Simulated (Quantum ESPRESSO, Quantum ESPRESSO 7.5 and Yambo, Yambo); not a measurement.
## SnS2 (1T monolayer): G0W0 on several meshes in Yambo

Wanted: mesh dependence of G0W0 for SnS2 (1T monolayer).

Program: Quantum ESPRESSO 7.5 and Yambo 5.3.0. Level of theory: PBE and many-body steps on it, plane waves. Results are calculated unless marked as measured.

Report form: the programs' logs are mostly left out.

## 1. The structure

The cell holds 3 atoms: 1 Sn and 2 S. Its edges and angles: a = 3.705 Å, b = 3.705 Å, c = 15.000 Å, α = 90.0°, β = 90.0°, γ = 120.0°. Vacuum lies along c.

The structure was relaxed with PBE. The runs that relaxed it are not among those shown.

## 2. Empty states on the mesh, 6×6×1 mesh, 250 bands

This step: Quantum ESPRESSO 7.5; DFT, PBE, plane waves, norm-conserving pseudopotentials.

The sums over transitions need many empty states on a uniform mesh; this step solves for them.

Contents of pw.in:

```
&control
  calculation = 'nscf'
  prefix = 'x'
  outdir = 'o'
  pseudo_dir = 'pseudo'
/
&system
  ibrav = 0
  nat = 3
  ntyp = 2
  ecutwfc = 64.0
  nbnd = 250
  force_symmorphic = .true.
/
&electrons
  conv_thr = 1e-9
  electron_maxstep = 80
  diago_full_acc = .true.
  diago_thr_init = 5e-6
/
ATOMIC_SPECIES
  Sn 118.71 Sn.upf
  S 32.06 S.upf
CELL_PARAMETERS angstrom
  3.7050159767 -0.0000000002 0.0000000000
  -1.8525079882 3.2086379573 0.0000000000
  0.0000000000 0.0000000000 15.0000000000
ATOMIC_POSITIONS crystal
  Sn 0.0000000000 0.0000000000 0.5000000000
  S 0.3333333333 0.6666666667 0.5986845022
  S 0.6666666667 0.3333333333 0.4013154978
K_POINTS automatic
  6 6 1 0 0 0
```

The run is started by

```sh
> OMP_NUM_THREADS=1 mpirun -n 4 pw.x -nk 4 -in pw.in > pw.out
```

Wall time 69 s (4 MPI ranks of Arm Neoverse V1, shared host); peak memory 1.1 GiB.

This step gave:

* gap: 1.555 eV
* k of the valence top: 0, 0.1667, 0
* k of the conduction bottom: 0, -0.5, 0
* least direct gap: 1.792 eV
* k points computed: 7
* lowest point of the top converged band, above the valence top: 68.2740 eV

On this mesh the gap is 1.555 eV.

The density comes from a self-consistent run that is not shown.

## 3. Conversion and set-up

This step: Yambo 5.3.0; conversion and set-up on PBE, plane waves, norm-conserving pseudopotentials.

The states are converted to the many-body program's format and the q mesh is built.

The run is started by

```sh
> (cd o/x.save; p2y > p2y.log; mv SAVE ../..); yambo > setup.log
```

## 4. 6×6×1

Now the one-shot GW correction: screening in the RPA, then the self-energy of the levels asked for.

This step: G0W0 on PBE, plane waves, norm-conserving pseudopotentials.

Contents of gw2.in:

```
HF_and_locXC
gw0
dyson
ppa
em1d
rim_cut
rim_w
RandQpts= 3000000
RandGvec= 100 RL
CUTGeo= "slab z"
RandGvecW= 9 RL
EXXRLvcs= 64 Ry
VXCRLvcs= 256 Ry
Chimod= "HARTREE"
% BndsRnXp
 1 | 123 |
%
NGsBlkXp= 9.5 Ry
% LongDrXp
 1 | 1 | 0 |
%
% GbndRnge
 1 | 123 |
%
DysSolver= "n"
ExtendOut
PPAPntXp= 27.21138 eV
% QPkrange
 2 | 2 | 12 | 15 |
 4 | 4 | 12 | 15 |
 1 | 1 | 12 | 15 |
%
```

The run is started by

```sh
> OMP_NUM_THREADS=1 mpirun -n 4 yambo -F gw2.in -J gw2 -C gw2 > gw2.log
```

This step gave:

* G0W0 gap on the points computed: 2.859 eV
* starting gap on the mesh: 1.555 eV
* k of the valence top: 0, 0.1667, 0
* k of the conduction bottom: 0, -0.5, 0
* least direct G0W0 gap on the computed points: 3.120 eV
* Z at the valence top: 0.7546
* Z at the conduction bottom: 0.7810

The gap on the mesh goes from 1.56 eV to 2.86 eV, a correction of +1.30 eV.

## 5. Empty states on the mesh, 9×9×1 mesh, 123 bands

This step: Quantum ESPRESSO 7.5; DFT, PBE, plane waves, norm-conserving pseudopotentials.

Edit pw.in of step 2 so:

```diff
@@ -11,3 +11,3 @@
   ecutwfc = 64.0
-  nbnd = 250
+  nbnd = 123
   force_symmorphic = .true.
@@ -32,2 +32,2 @@
 K_POINTS automatic
-  6 6 1 0 0 0
+  9 9 1 0 0 0
```

The run is started by

```sh
> OMP_NUM_THREADS=1 mpirun -n 4 pw.x -nk 4 -in pw.in > pw.out
```

Elapsed: 46 s, on 4 MPI ranks; peak memory 0.7 GiB; 3.1 min of CPU time.

This step gave:

```
gap                                                           : 1.620 eV
k of the valence top                                          : 0, 0.1111, 0
k of the conduction bottom                                    : 0, 0.4444, 0
least direct gap                                              : 1.838 eV
k points computed                                             : 12
lowest point of the top converged band, above the valence top : 41.92 eV
```

On this mesh the gap is 1.620 eV.

## 6. Conversion and set-up

This step: Yambo 5.3.0; conversion and set-up on PBE, plane waves, norm-conserving pseudopotentials.

The run is started by

```sh
> (cd o/x.save; p2y > p2y.log; mv SAVE ../..); yambo > setup.log
```

## 7. 9×9×1

This step: G0W0 on PBE, plane waves, norm-conserving pseudopotentials.

gw11.in, as its differences from gw2.in of step 4:

```diff
@@ -29,3 +29,3 @@
  2 | 2 | 12 | 15 |
- 4 | 4 | 12 | 15 |
+ 5 | 5 | 12 | 15 |
  1 | 1 | 12 | 15 |
```

The run is started by

```sh
> OMP_NUM_THREADS=1 mpirun -n 4 yambo -F gw11.in -J gw11 -C gw11 > gw11.log
```

This step gave:

```
G0W0 gap on the points computed              : 2.908 eV
starting gap on the mesh                     : 1.620 eV
k of the valence top                         : 0, 0.1111, 0
k of the conduction bottom                   : 0, 0.4444, 0
least direct G0W0 gap on the computed points : 3.161 eV
Z at the valence top                         : 0.7592
Z at the conduction bottom                   : 0.7862
```

Against G0W0 in Yambo (6×6×1 mesh, 123 bands, screening to 129.3 eV, Godby-Needs plasmon pole), the gap moves by +0.049 eV.

## 8. Side by side

```tsv
run	mesh	bands	screening cutoff (eV)	DFT gap (eV)	gap on the mesh (eV)	direct (eV)
6×6×1	6×6×1	123	129.3	1.555	2.859	3.120
9×9×1	9×9×1	123	129.3	1.620	2.908	3.161
```

## 9. What came out

```
6×6×1        : 2.859 eV
9×9×1        : 2.908 eV
known limits : not at the basis limit; exchange with frozen shells missing; no spin-orbit coupling
```

9×9×1: +0.049 eV against 6×6×1, +0.064 eV of it in the start. Bands and cutoff are finite, so the gap is not at the basis limit. The miss can reach some tenths of an eV and take either sign; the mesh is an error of its own. In the G0W0 runs levels were corrected at 3 k points alone, so a gap called «on the mesh» is the least over those, and an edge elsewhere would be missed. The norm-conserving file of at least one element keeps a d shell over frozen s and p shells of the same row. Exchange with those shells is missing from the self-energy, an error of 0.3 to 0.9 eV in cases checked, whose sign depends on which edge lies on those atoms. The many-body steps are scalar-relativistic: spin-orbit coupling is not in them.

[Paths, hosts, dates, memory and timing lines, banners, echoed tables and standing remarks are left out of the program output.]

[Logs are printed without paths, hosts, clocks, repeated set-up lines and the standing remarks that a program may print on its own settings, such as how far it seeks lower states.]

[Runs of the session that timed out or met a known fault of the program may be left out.]

[Hosts, paths, dates, database ids (printed as entryN), source tags and the programs' standing remarks are cut or masked in the printed files.]
